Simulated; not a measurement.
# Stack of 1T-IrSe2 under 1T-MnBr2, shifted by two thirds of the diagonal in a perpendicular field, part 2 of 3

Aim: how the stack of 1T-IrSe2 under 1T-MnBr2, shifted by two thirds of the diagonal screens a field along its normal, and what the field does to its bands. A positive field points along +c.

Plane-wave DFT, PBE+U-D4, built-in PAW.

So far. Step 2 (Relaxation): The lattice constant a goes from 3.547 to 3.747 Å.

## Step 3: Single point, field 0

A sawtooth potential applies the field, turning back in the middle of the vacuum. With the dipole correction the typed value is the field outside the slab. The induced dipole is small, so the SCF threshold is tight.

The cell differs from the one that the last finished run ended in (c 48.984 → 27.254 Å).

Input file input.yaml:

```yaml
crystal:
  lattice:
    - [3.7468927897, 0.0, 0.0]
    - [-1.8734463949, 3.2449043412, 0.0]
    - [0.0, 0.0, 27.2537699224]
  atoms:
    - { symbol: Se, position: [0.6666666667, 0.3333333333, 0.3302295435] }
    - { symbol: Ir, position: [0.0, 0.0, 0.3787719286] }
    - { symbol: Se, position: [0.3333333333, 0.6666666667, 0.422513961] }
    - { symbol: Br, position: [0.3333333333, 0.6666666667, 0.5536533457], spin: 0.07 }
    - { symbol: Mn, position: [0.6666666667, 0.3333333333, 0.6116700323], spin: 4.51 }
    - { symbol: Br, position: [0.0, 0.0, 0.6697704565], spin: 0.07 }
magnetization:
  spin_polarized: true
kpoints:
  mp_grid: { grid: [18, 18, 1] }
  band_path:
    path: [[0, 0, 0], [0.5, 0, 0], [0.33333333, 0.33333333, 0], [0, 0, 0]]
    npoints: 16
hamiltonian:
  xc: pbe
  dispersion: d4
  hubbard: { sites: [{ species: Mn, l: d, u_eff: 3.0 }] }
scf:
  occupations: { method: fermi_dirac, width: 0.05 }
  convergence: { dr2_threshold: 1.0e-10 }
efield:
  axis: 3
  dipole_correction: true
  ramp_position: 0.97
  ramp_width: 0.06
  amplitude: 0
output:
  dos: { projected: true, e_range: [-6, 5] }
  bader: true
  write_potential: true
  write_density: true
  volumetric_format: npy
  elf: true
```

Run with:

```
> dft run input.yaml --threads 4 --pin off --max-ram 12288MiB --backend cpu --events-out ev --progress --plain --runs-dir out
```

Numbers of over 12 decimals in the logs are rounded to 6 here.

What it wrote:

```text
[...]
Crystal: 6 atoms, lattice volume = 331.360 Å³
Basis set: ecut = 420 eV, 6523 PW (Γ)
Bands: 50, of which v1, the nominal top of the filled ones, is band 39 counted from 1 (38 counted from 0)
Symmetry: 6 space group operations
k-points: 37 of 324 (time reversal used)
[...]
Starting moments: Σ|m| = 4.65 μB on 3 of 6 sites
[...]
SCF iter   1: F=—  HF=-32342.881902 eV  |F-HF|=—  |Δ(HF+E_count)|=         —  Δρ=1.64e-2 (↑1.64e-2 ↓1.32e-2)  dr2=2.32e0  dr2_m=2.26e-1  M=4.981 μB ∫|m|=5.002 μB  β_m=0.30  ethr=2.99e-3  p=-0.000 e·Å  D=-8.54e-7 V/Å  ΔV_dip=0.00 eV  dr2_dipole=2.95e-2  V_vac-E_F(+/−)=6.38/6.38 eV  ⟨swp⟩=1.2  Hψ=21640  notcnv=0
efield: sawtooth ramp at fractional position 0.9700 (set: `efield.ramp_position`, or a place that a band, a saddle search or an elastic batch's reference lends), width 0.0600; the density the first Hamiltonian is built on has a dipole p = -0.000 e·Å; the dipole correction subtracts the counter field D = -8.54e-7 V/Å, which shifts the + side's vacuum level by +0.00 eV against the − side's; the planar-averaged density in the ramp window peaks in size at 2.2e-6 e/Å³
[...]
SCF iter   2: F=—  HF=-32342.866441 eV  |F-HF|=—  |Δ(HF+E_count)|=   1.55e-2  Δρ=1.04e-2 (↑1.04e-2 ↓9.29e-3)  dr2=8.28e-1  dr2_m=1.00e-1  M=4.979 μB ∫|m|=5.004 μB  β_m=0.30  ethr=2.98e-3  p=-0.000 e·Å  D=-9.23e-7 V/Å  ΔV_dip=0.00 eV  dr2_dipole=2.33e-2  V_vac-E_F(+/−)=6.26/6.26 eV  ⟨swp⟩=2.1  Hψ=4458  notcnv=0  κ⁻¹=1.0e0(r=1)
[...]
SCF iter  10: F=—  HF=-32342.976938 eV  |F-HF|=—  |Δ(HF+E_count)|=   2.00e-3  Δρ=1.43e-4 (↑1.43e-4 ↓7.72e-5)  dr2=4.13e-5  dr2_m=3.11e-5  M=4.977 μB ∫|m|=5.014 μB  β_m=1.20  ethr=2.49e-8  p=0.040 e·Å  D=2.18e-2 V/Å  ΔV_dip=-0.59 eV  dr2_dipole=5.14e-9  V_vac-E_F(+/−)=4.95/5.54 eV  ⟨swp⟩=3.4  Hψ=7892  notcnv=0  defer=313  κ⁻¹=1.0e0(r=1)
density mixer auto → broyden: no gap read (density of states about μ 0.68 of a free-electron gas's, 60 screened modes)
SCF iter  11: F=—  HF=-32342.977408 eV  |F-HF|=—  |Δ(HF+E_count)|=   4.71e-4  Δρ=3.37e-5 (↑3.37e-5 ↓2.94e-5)  dr2=5.85e-6  dr2_m=6.99e-7  M=4.976 μB ∫|m|=5.015 μB  β_m=1.20  ethr=2.49e-8  p=0.040 e·Å  D=2.18e-2 V/Å  ΔV_dip=-0.60 eV  dr2_dipole=5.35e-8  V_vac-E_F(+/−)=4.95/5.54 eV  ⟨swp⟩=2.0  Hψ=5946  notcnv=0  defer=313  κ⁻¹=5.0e-2(r=2)
[...]
SCF iter  21: F=-32342.977753 eV  HF=-32342.977753 eV  |F-HF|=2.91e-11  |Δ(HF+E_count)|=  1.53e-10  Δρ=2.04e-8 (↑2.03e-8 ↓2.04e-8)  dr2=2.30e-12  dr2_m=3.21e-13  M=4.975 μB ∫|m|=5.016 μB  ethr=1.00e-12  p=0.040 e·Å  D=2.18e-2 V/Å  ΔV_dip=-0.60 eV  dr2_dipole=7.05e-15  V_vac-E_F(+/−)=4.95/5.54 eV  ⟨swp⟩=2.0  Hψ=6779  notcnv=0
SCF 1 converged in 21 iterations: F = -32342.977753 eV  dr2 = 2.30e-12
[...]
this state was not tested for a lower state beside it, because the mixer in use, unlike msr1, does not test its closes by its own steps (another_mixer; see scf.mixing.algorithm and scf.lower_state_search)
NSCF: frozen V_eff on 49 k-points
efield: sawtooth ramp at fractional position 0.9700 (kept from the solve that this one continues, or follows in the run), width 0.0600; the density the first Hamiltonian is built on has a dipole p = 0.040 e·Å; the dipole correction subtracts the counter field D = 2.18e-2 V/Å, which shifts the + side's vacuum level by -0.60 eV against the − side's; the planar-averaged density in the ramp window peaks in size at 2.7e-6 e/Å³
SCF converged after 21 iterations
Magnetization: 4.9747 μB (41.4873 up, 36.5127 down)
Absolute magnetization: 5.0150 μB (∫|ρ↑−ρ↓|, with the PAW one-centre terms)
[...]
Per-site moments (μB) at R_I (Å): [(-0.00341767, 1.045992), (-0.00659553, 1.018877), (-0.00424878, 1.018877), (0.071874, 1.105303), (4.508811, 1.105303), (0.073206, 1.105859)]
Free energy (F): -32342.977753 eV
[...]
Internal energy: -32342.947988 eV  (E = F + TS)
E sigma→0 (E₀):  -32342.962870 eV
Entropy (-TS):   -0.029765 eV (-4.961 meV/atom)
Fermi energy:    0.697610 eV
Dipole field:    D = 0.021836 V/Å  (p = 0.039986 e·Å, saw-weighted, corrected)
Work function:   Φ+ = 4.9496 eV   Φ− = 5.5448 eV
Levels:          The Fermi level and band energies are counted from a zero that moves with the ramp; work functions are not
[...]
--- Band table (eV; the first three rows and the last of 74) ---
  k-point 0 ↑: bands = [... 35 lower, -1.3358, -0.7143, -0.7143, -0.1309, 0.3003, 0.4275, 0.4275, 3.1193, ... 7 higher]
  k-point 1 ↑: bands = [... 35 lower, -1.3939, -0.8358, -0.7320, -0.1877, 0.0703, 0.4708, 0.7091, 3.2464, ... 7 higher]
  k-point 2 ↑: bands = [... 35 lower, -1.5368, -1.1414, -0.7771, -0.5020, 0.1936, 0.5610, 0.9244, 3.3837, ... 7 higher]
  k-point 36 ↓: bands = [... 35 lower, 0.2474, 0.4439, 2.8578, 2.9333, 3.0029, 3.0397, 3.1336, 3.3105, ... 7 higher]
Occupation matrices written to <dir>
--- Bader charges: 6 sites ---
  site symbol  charge [e]  shift [e]    m [muB]
     0     Se     -0.1219     0.0017    -0.0050
     1     Ir      0.1997     0.0047    -0.0081
     2     Se     -0.0804     0.0030    -0.0057
     3     Br     -0.6318     0.0007     0.1677
     4     Mn      1.2698     0.0013     4.6541
     5     Br     -0.6355     0.0007     0.1717
  estimated error of the sums over rays = 4.0e-4 e
```

It took 63 s on 4 threads of Intel Xeon Platinum 8488C (Sapphire Rapids), shared host; peak memory 1.8 GiB.

This step gave:

* energy at zero smearing: -32342.9629 eV
* total moment: 4.975 μB
* site moments: -0.003418, -0.006596, -0.004249, 0.07187, 4.509, 0.07321 μB
* work function, upper face: 4.950 eV
* work function, lower face: 5.545 eV
* dipole along the normal: 0.03999 e·Å
* step between the vacuum levels: -0.5951 eV

Running mean over a fixed 2.7 Å (it still follows the layers) of the planar mean; the ramp of the sawtooth is left out. Table of electron's electrostatic potential energy less the Fermi level by z:

| z (Å) | electron's electrostatic potential energy less the Fermi level (eV) |
| --- | --- |
| 4 | 5.54 |
| 5 | 5.54 |
| 6 | 5.50 |
| 7 | 4.74 |
| 8 | 1.76 |
| 9 | -3.45 |
| 10 | -7.44 |
| 11 | -6.75 |
| 12 | -1.43 |
| 13 | 2.39 |
| 14 | -0.109 |
| 15 | -3.83 |
| 16 | -6.99 |
| 17 | -6.51 |
| 18 | -5.33 |
| 19 | -1.48 |
| 20 | 3.46 |
| 21 | 4.89 |
| 22 | 4.95 |
| 23 | 4.95 |
| 24 | 4.95 |

The density of states has structure finer than the step of the table below, so its rows give means over 0.25 eV, whole bins alone (the curve runs from -6 to 1.99 eV). Peaks (eV: height): total -5.940: 15.0, -5.420: 10.7, -5.040: 13.7, -4.760: 21.6, -4.620: 11.6, -4.370: 10.1, -3.380: 16.1; up -5.940: 14.4, -5.810: 7.69, -5.420: 8.68, -5.040: 7.01, -4.760: 12.9, -4.620: 7.43, -3.460: 7.13; down -5.040: 6.73, -4.870: 7.68, -4.760: 8.64, -3.630: 7.19, -3.520: 5.95, -3.380: 10.3, -2.970: 6.81.

The density of states by energy, zero at the Fermi level; means over each step; values in states/eV a cell:

| energy (eV) | total | up | down |
| --- | --- | --- | --- |
| -5.75 | 6.05 | 5.29 | 0.761 |
| -5.50 | 6.38 | 4.37 | 2.01 |
| -5.25 | 7.35 | 4.28 | 3.07 |
| -5.00 | 6.02 | 2.91 | 3.11 |
| -4.75 | 9.92 | 5.36 | 4.57 |
| -4.50 | 7.81 | 4.70 | 3.11 |
| -4.25 | 4.78 | 2.57 | 2.20 |
| -4.00 | 4.16 | 1.56 | 2.60 |
| -3.75 | 5.81 | 3.16 | 2.65 |
| -3.50 | 8.02 | 3.35 | 4.67 |
| -3.25 | 9.09 | 3.56 | 5.53 |
| -3.00 | 8.11 | 3.06 | 5.05 |
| -2.75 | 3.80 | 1.84 | 1.97 |
| -2.50 | 2.79 | 1.36 | 1.43 |
| -2.25 | 3.77 | 2.82 | 0.950 |
| -2.00 | 3.80 | 3.29 | 0.514 |
| -1.75 | 5.07 | 3.52 | 1.55 |
| -1.50 | 6.08 | 3.46 | 2.62 |
| -1.25 | 3.38 | 1.75 | 1.63 |
| -1.00 | 2.99 | 1.47 | 1.52 |
| -0.75 | 2.88 | 1.47 | 1.42 |
| -0.50 | 3.22 | 1.60 | 1.62 |
| -0.25 | 4.01 | 2.00 | 2.01 |
| 0.00 | 3.48 | 1.74 | 1.74 |
| 0.25 | 2.48 | 1.37 | 1.11 |
| 0.50 | 0 | 0 | 0 |
| 0.75 | 0 | 0 | 0 |
| 1.00 | 0 | 0 | 0 |
| 1.25 | 0 | 0 | 0 |
| 1.50 | 0.814 | 0 | 0.814 |
| 1.75 | 1.69 | 0 | 1.69 |

Projected DOS per atom over height of the atomic layer and energy from the Fermi level. Layers: Se Ir Se Br Mn Br from below.

Ten even steps from '0' (0.00 states/eV) to '9' (3.97 states/eV), each cell a mean:
```
000040
000010
000000
000000
010000
232000
232000
131000
141000
191000
121212
110212
120101
131404
231616
221414
011303
243122
354242
122252
011262
011191
```
Columns: height of the atomic layer (Å) from 9 to 18.3 (not evenly spaced); rows upwards: energy from the Fermi level (eV) from -5.96 to 1.96.

Projected DOS per atom, spin up over height of the atomic layer and energy from the Fermi level. Layers: Se Ir Se Br Mn Br from below.

Ten even steps from '0' (0.00 states/eV) to '9' (3.72 states/eV), each cell a mean:
```
000000
000000
000000
000000
000000
111000
111000
120000
020000
050000
010212
000212
010000
010101
121202
110101
000101
121121
132140
011050
000161
000291
```
Columns: height of the atomic layer (Å) from 9 to 18.3 (not evenly spaced); rows upwards: energy from the Fermi level (eV) from -5.96 to 1.96.

Projected DOS per atom, spin down over height of the atomic layer and energy from the Fermi level. Layers: Se Ir Se Br Mn Br from below.

Values in states/eV, 22 rows by 6 columns, each cell a mean:
```
0.09 0.14 0.09 0.03 1.90 0.02
0.00 0.00 0.00 0.01 0.56 0.01
0.00 0.00 0.00 0.00 0.00 0.00
0.00 0.00 0.00 0.00 0.00 0.00
0.11 0.21 0.16 0.00 0.00 0.00
0.56 0.75 0.52 0.01 0.01 0.00
0.60 0.65 0.51 0.01 0.00 0.00
0.38 0.75 0.34 0.01 0.00 0.00
0.30 0.81 0.25 0.00 0.00 0.00
0.29 1.98 0.21 0.00 0.00 0.00
0.37 0.48 0.25 0.01 0.00 0.00
0.18 0.32 0.14 0.08 0.00 0.08
0.24 0.53 0.19 0.27 0.02 0.30
0.33 0.66 0.36 1.26 0.17 1.20
0.54 0.68 0.29 1.57 0.30 1.71
0.43 0.53 0.31 0.99 0.14 1.14
0.19 0.23 0.25 0.86 0.08 0.79
0.42 0.84 0.61 0.31 0.04 0.33
0.67 1.15 0.85 0.65 0.06 0.62
0.27 0.56 0.44 0.90 0.24 0.83
0.21 0.28 0.33 0.56 0.23 0.49
0.17 0.23 0.24 0.01 0.00 0.01
```
Columns: height of the atomic layer (Å) from 9 to 18.3 (not evenly spaced); rows upwards: energy from the Fermi level (eV) from -5.96 to 1.96.

Deep bands are left out, so band numbers here count from the lowest band kept and differ from the log's. The electronic bands at the labelled points (eV, zero at the Fermi level; # counts the bands kept):

| point | up #17 | up #18 | up #19 | up #20 | down #12 | down #13 | down #14 | down #15 |
| --- | --- | --- | --- | --- | --- | --- | --- | --- |
| Γ | -0.83 | -0.40 | -0.27 | -0.27 | -0.83 | -0.40 | -0.28 | -0.28 |
| halfway | -1.59 | -0.37 | -0.20 | 0.14 | -1.60 | -0.38 | -0.21 | 0.12 |
| M | -1.61 | -1.37 | -1.33 | -1.15 | -1.63 | -1.38 | -1.36 | -1.20 |
| halfway | -1.84 | -1.52 | -0.85 | -0.39 | -1.98 | -1.53 | -0.87 | -0.41 |
| K | -2.08 | -1.71 | -0.44 | -0.23 | -2.36 | -1.72 | -0.45 | -0.25 |
| halfway | -1.48 | -0.72 | -0.20 | 0.22 | -1.49 | -0.73 | -0.21 | 0.20 |
| Γ | -0.83 | -0.40 | -0.27 | -0.27 | -0.83 | -0.40 | -0.28 | -0.28 |

Spin density in the ca plane at fractional y = 0.000, with atoms of Ir and Br within 0.2 Å of it.

Values in units of 1e-2 e/Å³, 6 rows by 16 columns, each cell a mean:
```
 0.0  0.0  0.0  0.0  0.0  0.0  0.0  0.0 -0.2 -0.1  0.0  0.0  0.1  0.1  0.3  0.3
 0.0  0.0  0.0  0.0  0.0  0.0  0.0  0.0  0.0  0.0  0.0  0.0  0.1  0.3  1.3  2.5
 0.0  0.0  0.0  0.0  0.0  0.0  0.0  0.0  0.0  0.0  0.0  0.0  0.2  0.4  2.6  7.6
 0.0  0.0  0.0  0.0  0.0  0.0  0.0  0.0  0.0  0.0  0.0  0.0  0.2  0.4  2.3  6.1
 0.0  0.0  0.0  0.0  0.0  0.0  0.0  0.0 -0.1 -0.1  0.0  0.0  0.1  0.2  0.9  1.3
 0.0  0.0  0.0  0.0  0.0  0.0  0.0  0.0 -0.2 -0.1  0.0  0.0  0.1  0.1  0.1  0.2
```
Columns run along c (16.0 Å, from fractional 0.06 to 0.65 of the cell), rows up along a (3.7 Å). Atoms in or near the plane, at fractional coordinates: Ir at (0.38, 0.00).

Valence density in the ca plane at fractional y = 0.000, with atoms of Ir and Br within 0.2 Å of it. It is the smooth field of the valence electrons, not physical close to the nuclei.

Ten steps, logarithmic in the rise over the least value, from '0' (0.0 e/Å³) to '9' (8.9 e/Å³), each cell a mean:
```
00124799963100000000000013454454200000000000
00123578643210000001111112455543100000000000
01223344433210000012221112234432000000000000
11233333333221000123332222222210000000000000
12233222233321000123333222111100000000000000
12233322333321000123333222111110000000000000
01223333333211000112222212233321000000000000
01123466543210000011111112345542100000000000
00124689853110000000000112455554200000000000
00125899973100000000000013453354200000000000
```
Columns run along c (16.0 Å, from fractional 0.29 to 0.88 of the cell), rows up along a (3.7 Å). Atoms in or near the plane, at fractional coordinates: Ir at (0.38, 0.00), Br at (0.67, 0.00).

Electrostatic potential energy in the ca plane at fractional y = 0.000, with atoms of Ir and Br within 0.2 Å of it. With pseudopotentials it is smooth inside the atoms' cores, unlike the true potential.

Ten even steps from '0' (-34 eV) to '9' (6 eV), each cell a mean:
```
99999999999999999999960000179999999999999987
99999999999999999999984001589999999999999988
99999999999999999999987656889999999999998888
99999999999999999998888888888999999988888778
99999999999999999998778998877899999988887778
99999999999999999998788998878899999988888778
99999999999999999999888878888999999998888888
99999999999999999999986323689999999999999888
99999999999999999999972000379999999999999998
99999999999999999999960000179999999999999987
```
Columns run along c (16.0 Å, from fractional 0.06 to 0.65 of the cell; values clipped at the 3rd and 97th percentile), rows up along a (3.7 Å). Atoms in or near the plane, at fractional coordinates: Ir at (0.38, 0.00).

The work function of the upper face is 4.95 eV.

## Step 4: Single point, field 0.1 V/Å

Changes to input.yaml since step 3:

```diff
@@ -29,8 +29,6 @@
   dipole_correction: true
-  ramp_position: 0.97
-  ramp_width: 0.06
-  amplitude: 0
+  ramp_position: 0.9596
+  ramp_width: 0.0807
+  amplitude: 0.1
 output:
-  dos: { projected: true, e_range: [-6, 5] }
-  bader: true
   write_potential: true
@@ -38,2 +36 @@
   volumetric_format: npy
-  elf: true
```

What it wrote:

```text
[...]
Crystal: 6 atoms, lattice volume = 331.360 Å³
Basis set: ecut = 420 eV, 6523 PW (Γ)
Bands: 50, of which v1, the nominal top of the filled ones, is band 39 counted from 1 (38 counted from 0)
Symmetry: 6 space group operations
k-points: 37 of 324 (time reversal used)
[...]
Starting moments: Σ|m| = 4.65 μB on 3 of 6 sites
[...]
k-point 1 ↑: bands = [... 35 lower, -1.4728, -0.7786, -0.6747, -0.2730, -0.0072, 0.3901, 0.6324, 3.3115, ... 7 higher]
  k-point 2 ↑: bands = [... 35 lower, -1.6134, -1.0843, -0.7198, -0.5827, 0.1103, 0.4805, 0.8488, 3.3078, ... 7 higher]
  k-point 36 ↓: bands = [... 35 lower, 0.1648, 0.3674, 2.7887, 2.9778, 3.0589, 3.0676, 3.0816, 3.3633, ... 7 higher]
Occupation matrices written to <dir>
[key lines of the parts left out:]
SCF converged after 21 iterations
Magnetization: 4.9740 μB (41.4870 up, 36.5130 down)
Free energy (F): -32342.985060 eV
Fermi energy:    0.618095 eV
Dipole field:    D = 0.057985 V/Å  (p = 0.106182 e·Å, saw-weighted, corrected)
```

Wall time 50 s (4 threads); peak memory 1.8 GiB; 3.3 min of CPU time.

The dipole is 0.106 e·Å, 0.0662 e·Å from its value without field.

## Step 5: Atoms held, field -0.1 V/Å

Changes to input.yaml since step 4:

```diff
@@ -31,3 +31,3 @@
   ramp_width: 0.0807
-  amplitude: 0.1
+  amplitude: -0.1
 output:
```

What it wrote:

```text
[...]
Crystal: 6 atoms, lattice volume = 331.360 Å³
Basis set: ecut = 420 eV, 6523 PW (Γ)
Bands: 50, of which v1, the nominal top of the filled ones, is band 39 counted from 1 (38 counted from 0)
Symmetry: 6 space group operations
k-points: 37 of 324 (time reversal used)
[...]
Starting moments: Σ|m| = 4.65 μB on 3 of 6 sites
[...]
k-point 1 ↑: bands = [... 35 lower, -1.3149, -0.8935, -0.7897, -0.1026, 0.1477, 0.5514, 0.7857, 3.1766, ... 7 higher]
  k-point 2 ↑: bands = [... 35 lower, -1.4579, -1.1989, -0.8348, -0.4214, 0.2766, 0.6414, 1.0000, 3.4418, ... 7 higher]
  k-point 36 ↓: bands = [... 35 lower, 0.3299, 0.5202, 2.8789, 2.8941, 2.9455, 3.0274, 3.2078, 3.2563, ... 7 higher]
Occupation matrices written to <dir>
[key lines of the parts left out:]
SCF converged after 21 iterations
Magnetization: 4.9751 μB (41.4875 up, 36.5125 down)
Free energy (F): -32342.977059 eV
Fermi energy:    0.777009 eV
Dipole field:    D = -0.014253 V/Å  (p = -0.026100 e·Å, saw-weighted, corrected)
```

The job ended after 49 s (4 threads; peak memory 1.8 GiB; 3.2 min of CPU time).

The dipole is -0.0261 e·Å, -0.0661 e·Å from its value without field.

## Step 6: Atoms held, field 0.2 V/Å

Changes to input.yaml since step 5:

```diff
@@ -31,3 +31,3 @@
   ramp_width: 0.0807
-  amplitude: -0.1
+  amplitude: 0.2
 output:
```

What it wrote:

```text
[...]
Crystal: 6 atoms, lattice volume = 331.360 Å³
Basis set: ecut = 420 eV, 6523 PW (Γ)
Bands: 50, of which v1, the nominal top of the filled ones, is band 39 counted from 1 (38 counted from 0)
Symmetry: 6 space group operations
k-points: 37 of 324 (time reversal used)
[...]
Starting moments: Σ|m| = 4.65 μB on 3 of 6 sites
[...]
k-point 1 ↑: bands = [... 35 lower, -1.5270, -0.7223, -0.6181, -0.3581, -0.0846, 0.3097, 0.5562, 3.3722, ... 7 higher]
  k-point 2 ↑: bands = [... 35 lower, -1.5911, -1.0279, -0.6633, -0.6631, 0.0271, 0.4002, 0.7735, 3.2296, ... 7 higher]
  k-point 36 ↓: bands = [... 35 lower, 0.0824, 0.2912, 2.7113, 2.9585, 3.0638, 3.1132, 3.1297, 3.4146, ... 7 higher]
Occupation matrices written to <dir>
[key lines of the parts left out:]
SCF converged after 21 iterations
Magnetization: 4.9730 μB (41.4865 up, 36.5135 down)
Free energy (F): -32342.998995 eV
Fermi energy:    0.538944 eV
Dipole field:    D = 0.094230 V/Å  (p = 0.172556 e·Å, saw-weighted, corrected)
```

Wall time 50 s (4 threads); peak memory 1.8 GiB.

The dipole is 0.173 e·Å, 0.133 e·Å from its value without field.

## Step 7: Atoms held, field -0.2 V/Å

Changes to input.yaml since step 6:

```diff
@@ -31,3 +31,3 @@
   ramp_width: 0.0807
-  amplitude: 0.2
+  amplitude: -0.2
 output:
```

What it wrote:

```text
[...]
Crystal: 6 atoms, lattice volume = 331.360 Å³
Basis set: ecut = 420 eV, 6523 PW (Γ)
Bands: 50, of which v1, the nominal top of the filled ones, is band 39 counted from 1 (38 counted from 0)
Symmetry: 6 space group operations
k-points: 37 of 324 (time reversal used)
[...]
Starting moments: Σ|m| = 4.65 μB on 3 of 6 sites
[...]
k-point 1 ↑: bands = [... 35 lower, -1.2363, -0.9511, -0.8474, -0.0182, 0.2245, 0.6314, 0.8620, 3.1014, ... 7 higher]
  k-point 2 ↑: bands = [... 35 lower, -1.3793, -1.2561, -0.8926, -0.3413, 0.3590, 0.7214, 1.0752, 3.4080, ... 7 higher]
  k-point 36 ↓: bands = [... 35 lower, 0.4119, 0.5960, 2.8221, 2.8721, 2.8873, 3.0655, 3.2012, 3.2199, ... 7 higher]
Occupation matrices written to <dir>
[key lines of the parts left out:]
SCF converged after 21 iterations
Magnetization: 4.9752 μB (41.4876 up, 36.5124 down)
Free energy (F): -32342.982971 eV
Fermi energy:    0.855994 eV
Dipole field:    D = -0.050318 V/Å  (p = -0.092143 e·Å, saw-weighted, corrected)
```

Run time: 50 s. Hardware: 4 threads; peak memory 1.8 GiB.

The dipole is -0.0921 e·Å, -0.132 e·Å from its value without field.

(Part 2 of 3 ends here.)

[Logs are printed without paths, hosts, clocks, repeated set-up lines and the standing remarks that a program may print on its own settings, such as how far it seeks lower states.]

[Hosts, paths, dates, database ids (printed as entryN), source tags and the programs' standing remarks are cut or masked in the printed files.]

[Maps of the electrostatic potential energy from the program leave out the sawtooth potential of an applied field or a dipole correction, so their vacuum need not be flat; planar profiles and work functions include it.]

[The density of states shown here was stored with 400 of the rows of the run's finer table, so its peaks can read low, often by over a quarter, or be missed, and its means over a window can be off by a tenth or more.]
